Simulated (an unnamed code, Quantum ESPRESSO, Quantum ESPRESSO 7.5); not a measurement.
**Evanescent states of CaTiO3, cubic perovskite type, lattice constant set to 3.908 Å**

Aim: how fast states decay in the gap of CaTiO3, cubic perovskite type, lattice constant set to 3.908 Å.

Program: Quantum ESPRESSO 7.5. Level of theory: plane-wave DFT, LDA, GBRV ultrasoft pseudopotentials (cross-check by the unnamed code with PAW datasets). Results are calculated unless marked as measured.

### Step 1. Set-up

It takes space group Pm-3m (No. 221, cubic). Conventional cell: a = 3.908 Å, b = 3.908 Å, c = 3.908 Å, α = 90.00°, β = 90.00°, γ = 90.00°. Ca has 12 O at 2.76 Å nearest. Nearest to O lie 2 Ti at 1.95 Å and 4 Ca at 2.76 Å. Ti has 6 O at 1.95 Å nearest. Farther neighbours and most contacts between anions are not listed.

### Step 2. Ground state

pwcond needs a cell whose third axis lies along the current and stands perpendicular to the other two.

Input file scf.in:

```
&control
  prefix = 'scf'
  outdir = './out'
  pseudo_dir = './pseudo'
  calculation = 'scf'
  tprnfor = .true.
/
&system
  ibrav = 0
  nat = 5
  ntyp = 3
  ecutwfc = 40
  ecutrho = 200
  occupations = 'fixed'
  nbnd = 24
/
&electrons
  conv_thr = 1e-09
  mixing_beta = 0.6
  electron_maxstep = 120
/
ATOMIC_SPECIES
  Ca  40.0780  ca_lda_v1.uspp.F.UPF
  O   15.9990  o_lda_v1.2.uspp.F.UPF
  Ti  47.8670  ti_lda_v1.4.uspp.F.UPF
CELL_PARAMETERS angstrom
  3.90800000000000 0.00000000000000 0.00000000000000
  0.00000000000000 3.90800000000000 0.00000000000000
  0.00000000000000 0.00000000000000 3.90800000000000
ATOMIC_POSITIONS crystal
  Ca  0.000000000000 0.000000000000 0.000000000000
  O   0.500000000000 0.500000000000 0.000000000000
  Ti  0.500000000000 0.500000000000 0.500000000000
  O   0.500000000000 0.000000000000 0.500000000000
  O   0.000000000000 0.500000000000 0.500000000000
K_POINTS automatic
  6 6 6 0 0 0
```

The run is started by

```sh
> OMP_NUM_THREADS=1 mpirun -n 2 pw.x -nk 2 -in scf.in > scf.out
```

The program printed:

```text
Program PWSCF v.7.5 starts
[citation notice left out]

     Parallel version (MPI & OpenMP), running on       2 processor cores
     Number of MPI processes:                 2
     Threads/MPI process:                     1

     MPI processes distributed on     1 nodes
[...]
Current dimensions of program PWSCF are:
     Max number of different atomic species (ntypx) = 10
     Max number of k-points (npk) =  40000
     Max angular momentum in pseudopotentials (lmaxx) =  4
     Message from routine setup:
     using ibrav=0 with symmetry is DISCOURAGED, use correct ibrav instead

     K-points division:     npool     =       2
     Subspace diagonalization in iterative solution of the eigenvalue problem:
     a serial algorithm will be used

     G-vector sticks info
     --------------------
     sticks:   dense  smooth     PW     G-vecs:    dense   smooth      PW
     Sum         869     697    221                19309    13805    2373

     Using Slab Decomposition

     bravais-lattice index     =            0
     lattice parameter (alat)  =       7.3850  a.u.
     unit-cell volume          =     402.7729 (a.u.)^3
     number of atoms/cell      =            5
     number of atomic types    =            3
     number of electrons       =        40.00
     number of Kohn-Sham states=           24
     kinetic-energy cutoff     =      40.0000  Ry
     charge density cutoff     =     200.0000  Ry
     scf convergence threshold =      1.0E-09
     mixing beta               =       0.6000
     number of iterations used =            8  plain     mixing
     Exchange-correlation=  SLA  PZ   NOGX NOGC
                           (   1   1   0   0   0   0   0)

     celldm(1)=   7.385050  celldm(2)=   0.000000  celldm(3)=   0.000000
     celldm(4)=   0.000000  celldm(5)=   0.000000  celldm(6)=   0.000000

     crystal axes: (cart. coord. in units of alat)
               a(1) = (   1.000000   0.000000   0.000000 )
               a(2) = (   0.000000   1.000000   0.000000 )
               a(3) = (   0.000000   0.000000   1.000000 )

     reciprocal axes: (cart. coord. in units 2 pi/alat)
               b(1) = (  1.000000  0.000000  0.000000 )
               b(2) = (  0.000000  1.000000  0.000000 )
               b(3) = (  0.000000  0.000000  1.000000 )

     PseudoPot. # 1 for Ca read from file:
     ./pseudo/ca_lda_v1.uspp.F.UPF
     Pseudo is Ultrasoft + core correction, Zval = 10.0
     Generated by new atomic code, or converted to UPF format
     Using radial grid of  845 points,  6 beta functions with:
                l(1) =   0
                l(2) =   0
                l(3) =   1
                l(4) =   1
                l(5) =   2
                l(6) =   2
     Q(r) pseudized with  8 coefficients,  rinner =    1.500   1.500   1.500
                                                       1.500   1.500

     PseudoPot. # 2 for O  read from file:
     ./pseudo/o_lda_v1.2.uspp.F.UPF
     Pseudo is Ultrasoft + core correction, Zval =  6.0
     Generated by new atomic code, or converted to UPF format
     Using radial grid of  737 points,  5 beta functions with:
                l(1) =   0
                l(2) =   0
                l(3) =   1
                l(4) =   1
                l(5) =   2
     Q(r) pseudized with  8 coefficients,  rinner =    0.900   0.900   0.900
                                                       0.900   0.900

     PseudoPot. # 3 for Ti read from file:
     ./pseudo/ti_lda_v1.4.uspp.F.UPF
     Pseudo is Ultrasoft + core correction, Zval = 12.0
     Generated by new atomic code, or converted to UPF format
     Using radial grid of  851 points,  6 beta functions with:
                l(1) =   0
                l(2) =   0
                l(3) =   1
                l(4) =   1
                l(5) =   2
                l(6) =   2
     Q(r) pseudized with  6 coefficients,  rinner =    1.000   1.000   1.000
                                                       1.000   1.000

     atomic species   valence    mass     pseudopotential
     Ca               10.00    40.07800     Ca( 1.00)
     O                 6.00    15.99900     O ( 1.00)
     Ti               12.00    47.86700     Ti( 1.00)

     48 Sym. Ops., with inversion, found

   Cartesian axes

     site n.     atom                  positions (alat units)
         1        Ca     tau(   1) = (   0.0000000   0.0000000   0.0000000  )
         2        O      tau(   2) = (   0.5000000   0.5000000   0.0000000  )
         3        Ti     tau(   3) = (   0.5000000   0.5000000   0.5000000  )
         4        O      tau(   4) = (   0.5000000   0.0000000   0.5000000  )
         5        O      tau(   5) = (   0.0000000   0.5000000   0.5000000  )

     number of k points=    20
                       cart. coord. in units 2pi/alat
        k(    1) = (   0.0000000   0.0000000   0.0000000), wk =   0.0092593
        k(    2) = (   0.0000000   0.0000000   0.1666667), wk =   0.0555556
        k(    3) = (   0.0000000   0.0000000   0.3333333), wk =   0.0555556
        k(    4) = (   0.0000000   0.0000000  -0.5000000), wk =   0.0277778
        k(    5) = (   0.0000000   0.1666667   0.1666667), wk =   0.1111111
        k(    6) = (   0.0000000   0.1666667   0.3333333), wk =   0.2222222
        k(    7) = (   0.0000000   0.1666667  -0.5000000), wk =   0.1111111
        k(    8) = (   0.0000000   0.3333333   0.3333333), wk =   0.1111111
        k(    9) = (   0.0000000   0.3333333  -0.5000000), wk =   0.1111111
        k(   10) = (   0.0000000  -0.5000000  -0.5000000), wk =   0.0277778
[...]
k(   20) = (  -0.5000000  -0.5000000  -0.5000000), wk =   0.0092593

     Dense  grid:    19309 G-vectors     FFT dimensions: (  36,  36,  36)

     Smooth grid:    13805 G-vectors     FFT dimensions: (  30,  30,  30)

     Estimated max dynamical RAM per process >      53.27 MB

     Estimated total dynamical RAM >     101.82 MB

     Check: negative core charge=   -0.000005

     Initial potential from superposition of free atoms

     starting charge      38.9952, renormalised to      40.0000

     negative rho (up, down):  1.521E-03 0.000E+00
     Starting wfcs are   32 randomized atomic wfcs

     total cpu time spent up to now is        1.1 secs

     per-process dynamical memory:    47.5 Mb

     Self-consistent Calculation

     iteration #  1     ecut=    40.00 Ry     beta= 0.60
     Davidson diagonalization with overlap
     ethr =  1.00E-02,  avg # of iterations =  2.0

     negative rho (up, down):  1.731E-03 0.000E+00

     total cpu time spent up to now is        1.4 secs

     total energy              =    -291.39936138 Ry
     estimated scf accuracy    <       0.76513414 Ry

     iteration #  2     ecut=    40.00 Ry     beta= 0.60
[...]
negative rho (up, down):  1.329E-03 0.000E+00

[...]
total energy              =    -291.06752932 Ry
     estimated scf accuracy    <       3.67262043 Ry

     iteration #  3     ecut=    40.00 Ry     beta= 0.60
[...]
negative rho (up, down):  1.425E-03 0.000E+00

[...]
total energy              =    -291.73682847 Ry
     estimated scf accuracy    <       0.15006306 Ry

     iteration #  4     ecut=    40.00 Ry     beta= 0.60
[...]
negative rho (up, down):  1.487E-03 0.000E+00

[...]
total energy              =    -291.73782431 Ry
     estimated scf accuracy    <       0.03560322 Ry

     iteration #  5     ecut=    40.00 Ry     beta= 0.60
[...]
negative rho (up, down):  1.500E-03 0.000E+00

[...]
total energy              =    -291.74480188 Ry
     estimated scf accuracy    <       0.00021905 Ry

     iteration #  6     ecut=    40.00 Ry     beta= 0.60
[...]
negative rho (up, down):  1.502E-03 0.000E+00

[...]
total energy              =    -291.74489227 Ry
     estimated scf accuracy    <       0.00010951 Ry

     iteration #  7     ecut=    40.00 Ry     beta= 0.60
[...]
negative rho (up, down):  1.504E-03 0.000E+00

[...]
total energy              =    -291.74491721 Ry
     estimated scf accuracy    <       0.00000146 Ry

     iteration #  8     ecut=    40.00 Ry     beta= 0.60
[...]
negative rho (up, down):  1.504E-03 0.000E+00

[...]
total energy              =    -291.74491757 Ry
     estimated scf accuracy    <       0.00000361 Ry

     iteration #  9     ecut=    40.00 Ry     beta= 0.60
[...]
negative rho (up, down):  1.504E-03 0.000E+00

[...]
total energy              =    -291.74491803 Ry
     estimated scf accuracy    <       0.00000005 Ry

     iteration # 10     ecut=    40.00 Ry     beta= 0.60
[...]
negative rho (up, down):  1.504E-03 0.000E+00

[...]
total energy              =    -291.74491806 Ry
     estimated scf accuracy    <       0.00000007 Ry

     iteration # 11     ecut=    40.00 Ry     beta= 0.60
[...]
negative rho (up, down):  1.504E-03 0.000E+00

[...]
total energy              =    -291.74491807 Ry
     estimated scf accuracy    <          1.7E-09 Ry

     iteration # 12     ecut=    40.00 Ry     beta= 0.60
[...]
negative rho (up, down):  1.504E-03 0.000E+00

[...]
End of self-consistent calculation

          k = 0.0000 0.0000 0.0000 (  1743 PWs)   bands (ev):

   -47.3482 -30.3971 -23.9314 -23.9314 -23.9314 -11.5896 -11.5896 -11.5896
    -8.6645  -7.5638  -7.5638   5.4434   5.4434   5.4434   7.3733   7.3733
     7.3733   8.0513   8.0513   8.0513  10.2779  10.2779  10.2779  12.7960

          k = 0.0000 0.0000 0.1667 (  1739 PWs)   bands (ev):

   -47.3479 -30.3957 -23.9485 -23.9306 -23.9306 -11.6471 -11.5870 -11.5870
    -8.5110  -7.5541  -7.4920   5.1408   5.4609   5.4609   7.0141   7.0141
     7.1519   7.2570   7.9244   7.9244  10.3211  10.8624  10.8624  12.8291

          k = 0.0000 0.0000 0.3333 (  1727 PWs)   bands (ev):

   -47.3474 -30.3929 -23.9823 -23.9290 -23.9290 -11.7548 -11.5817 -11.5817
    -8.1999  -7.5344  -7.3416   4.4892   5.5486   5.5486   6.1795   6.3626
     6.3626   6.7660   7.8107   7.8107  10.4116  11.8076  11.8076  12.8460

          k = 0.0000 0.0000-0.5000 (  1750 PWs)   bands (ev):

   -47.3471 -30.3916 -23.9992 -23.9282 -23.9282 -11.8056 -11.5791 -11.5791
    -8.0433  -7.5244  -7.2602   4.1292   5.7047   5.7047   5.7910   5.9709
     5.9709   6.5941   7.7707   7.7707  10.4592  12.2378  12.2378  12.8502

          k = 0.0000 0.1667 0.1667 (  1727 PWs)   bands (ev):

   -47.3476 -30.3943 -23.9479 -23.9476 -23.9298 -11.6546 -11.6219 -11.5842
    -8.3722  -7.5164  -7.4514   4.9677   5.3140   5.4747   6.2971   6.7850
     7.1630   7.2841   7.5823   7.6934  10.8203  10.9555  11.1386  13.1782

          k = 0.0000 0.1667 0.3333 (  1725 PWs)   bands (ev):

   -47.3471 -30.3915 -23.9818 -23.9463 -23.9282 -11.7377 -11.6192 -11.5787
    -8.0994  -7.4844  -7.3081   4.4437   5.0654   5.5509   5.5576   6.2600
     6.5034   7.2347   7.4887   7.4921  10.9412  11.8182  11.8451  13.3058

[...]
highest occupied, lowest unoccupied level (ev):     8.5279   10.2779

!    total energy              =    -291.74491807 Ry
     estimated scf accuracy    <          3.2E-10 Ry

     The total energy is the sum of the following terms:
     one-electron contribution =     -94.40087788 Ry
     hartree contribution      =      66.17173499 Ry
     xc contribution           =     -51.17211220 Ry
     ewald contribution        =    -212.34366298 Ry

     convergence has been achieved in  12 iterations

     negative rho (up, down):  1.504E-03 0.000E+00

     Forces acting on atoms (cartesian axes, Ry/au):

     atom    1 type  1   force =     0.00000000    0.00000000    0.00000000
     atom    2 type  2   force =     0.00000000    0.00000000    0.00000000
     atom    3 type  3   force =     0.00000000    0.00000000    0.00000000
     atom    4 type  2   force =     0.00000000    0.00000000    0.00000000
     atom    5 type  2   force =     0.00000000    0.00000000    0.00000000

     Total force =     0.000000     Total SCF correction =     0.000000

[...]
=------------------------------------------------------------------------------=
   JOB DONE.
=------------------------------------------------------------------------------=
```

It took 6.9 s on 2 MPI ranks of Intel Xeon Platinum 8488C (Sapphire Rapids), shared host; peak memory 0.2 GiB.

Read from the output:

* free energy: -3969.3918 eV
* valence top, on the run's zero: 8.528 eV
* conduction bottom, on the run's zero: 10.28 eV
* gap by band count: 1.750 eV

The program's own clock; routines nest. Time by routine:

```csv
routine,wall time (s),calls
PWSCF,6.2,1
electrons,5.04,1
c_bands,3.67,12
cegterg,3.19,120
h_psi,2.31,558
fftw,1.86,19070
vloc_psi,1.83,558
sum_band,0.94,12
init_run,0.89,1
newd,0.43,13
hinit0,0.42,1
calbec,0.35,718
fft,0.26,80
h_psi:calbec,0.25,558
```

The run needed 12 iterations to bring the estimated error under 1e-09 Ry.

(Continued in part 2 of 4.)

[Logs are printed without paths, hosts, clocks, repeated set-up lines and the standing remarks that a program may print on its own settings, such as how far it seeks lower states.]

[Hosts, paths, dates, database ids (printed as entryN), source tags and the programs' standing remarks are cut or masked in the printed files.]

[Maps of the electrostatic potential energy from the unnamed code leave out the sawtooth potential of an applied field or a dipole correction, so their vacuum need not be flat; planar profiles and work functions include it.]
